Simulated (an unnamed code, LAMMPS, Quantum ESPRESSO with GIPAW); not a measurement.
# Separating shift and quadrupolar coupling in 17O MQMAS of a model phosphate glass

The model is a phosphate glass of 36 atoms, P8Zn4O24, relaxed by DFT; shifts by GIPAW (PBE, against liquid water), field gradients by PAW. The triple-quantum MAS spectrum is simulated at 20 T (115.5 MHz, spin 5/2), sheared, with both axes in ppm so that δ_F1 = δ_iso − (10/17) δ_QIS and the centre of gravity δ_F2 = δ_iso + δ_QIS.

| ridge | atoms | δ_F1 (ppm) | δ_F2 (ppm) |
| --- | --- | --- | --- |
| 1 | 1 | 138.39 | 75.77 |
| 2 | 1 | 136.51 | 77.31 |
| 3 | 1 | 135.99 | 78.40 |
| 4 | 1 | 132.96 | 67.23 |
| 5 | 1 | 132.01 | 67.64 |
| 6 | 1 | 130.99 | 63.48 |
| 7 | 1 | 128.13 | 58.80 |
| 8 | 1 | 126.66 | 49.39 |
| 9 | 1 | 117.00 | 91.48 |
| 10 | 1 | 100.08 | 70.23 |
| 11 | 1 | 95.08 | 59.02 |
| 12 | 1 | 92.42 | 58.56 |
| 13 | 1 | 91.91 | 60.29 |
| 14 | 1 | 91.71 | 59.38 |
| 15 | 1 | 87.16 | 56.49 |
| 16 | 1 | 85.43 | 50.20 |
| 17 | 1 | 85.41 | 53.23 |
| 18 | 1 | 84.92 | 54.92 |
| 19 | 1 | 84.52 | 55.28 |
| 20 | 1 | 82.94 | 51.51 |
| 21 | 1 | 81.19 | 46.95 |
| 22 | 1 | 81.11 | 48.14 |
| 23 | 1 | 77.87 | 40.64 |
| 24 | 1 | 74.93 | 41.88 |

Q: What are the isotropic shift and the quadrupolar product behind each ridge?

δ_iso = (17 δ_F1 + 10 δ_F2) / 27 and δ_QIS = (17/27)(δ_F2 − δ_F1) = −6000 (P_Q/ν0)² ppm, with P_Q = |C_Q| (1 + η²/3)^½.

| ridge | δ_iso (ppm) | P_Q (MHz) | surroundings in the model | mean bond (Å) | bridge angle (°) |
| --- | --- | --- | --- | --- | --- |
| 1 | 115.2 | 9.36 | bridging P-O-P | 1.626 | 130 |
| 2 | 114.6 | 9.10 | bridging P-O-P | 1.619 | 136 |
| 3 | 114.7 | 8.98 | bridging P-O-P | 1.619 | 135 |
| 4 | 108.6 | 9.59 | bridging P-O-P | 1.608 | 142 |
| 5 | 108.2 | 9.49 | bridging P-O-P | 1.612 | 141 |
| 6 | 106.0 | 9.72 | bridging P-O-P | 1.604 | 147 |
| 7 | 102.4 | 9.85 | bridging P-O-P | 1.612 | 146 |
| 8 | 98.0 | 10.40 | bridging P-O-P | 1.598 | 152 |
| 9 | 107.6 | 5.98 | non-bridging P-O | 1.478 | - |
| 10 | 89.0 | 6.46 | non-bridging P-O | 1.492 | - |
| 11 | 81.7 | 7.10 | non-bridging P-O | 1.517 | - |
| 12 | 79.9 | 6.88 | non-bridging P-O | 1.485 | - |
| 13 | 80.2 | 6.65 | non-bridging P-O | 1.492 | - |
| 14 | 79.7 | 6.73 | non-bridging P-O | 1.540 | - |
| 15 | 75.8 | 6.55 | non-bridging P-O | 1.501 | - |
| 16 | 72.4 | 7.02 | non-bridging P-O | 1.494 | - |
| 17 | 73.5 | 6.71 | non-bridging P-O | 1.502 | - |
| 18 | 73.8 | 6.48 | non-bridging P-O | 1.501 | - |
| 19 | 73.7 | 6.40 | non-bridging P-O | 1.513 | - |
| 20 | 71.3 | 6.63 | non-bridging P-O | 1.476 | - |
| 21 | 68.5 | 6.92 | non-bridging P-O | 1.537 | - |
| 22 | 68.9 | 6.79 | non-bridging P-O | 1.496 | - |
| 23 | 64.1 | 7.22 | non-bridging P-O | 1.589 | - |
| 24 | 62.7 | 6.80 | non-bridging P-O | 1.502 | - |

The last columns come from the model and can't be read from the spectrum alone. Sites with P_Q over about 8 MHz are hard to excite and would be weak in a measured spectrum. By surroundings the 17O shifts are bridging P-O-P: 98.0 to 115.2; non-bridging P-O: 62.7 to 107.6 ppm. A cell this small, quenched at 10 K/ps, samples local units but gives no reliable shares of them. In tests on four oxide crystals this set-up gave field gradients 4 to 9 % above those of a second PAW code at oxygen, and 6 % below at Al in corundum. The k mesh (2×2×2, shifted) is coarse and was not converged for this cell. The reference line of 17O has a scatter of 5.0 ppm.

Wall times in the study that this comes from, which may hold more runs than are used here (PBE, ZnP2O6, 36 atoms, k-mesh 2×2×2), on shared hosts:

| program | run | cutoff | hardware | wall time |
| --- | --- | --- | --- | --- |
| unnamed code | SCF and fields at the nuclei | 420 eV | 4 threads of Arm Neoverse V1 | 23 s |

Each time is that of one step. Some steps read the files of earlier runs, which need not all be listed here.

[Hosts, paths, dates, database ids (printed as entryN), source tags and the programs' standing remarks are cut or masked in the printed files.]

[Where a shifted k mesh is named, it is that of the shielding runs; field gradients and relaxations by the unnamed code can have run on the unshifted mesh.]

[This study's Quantum ESPRESSO runs used a patched development version (8.0dev).]
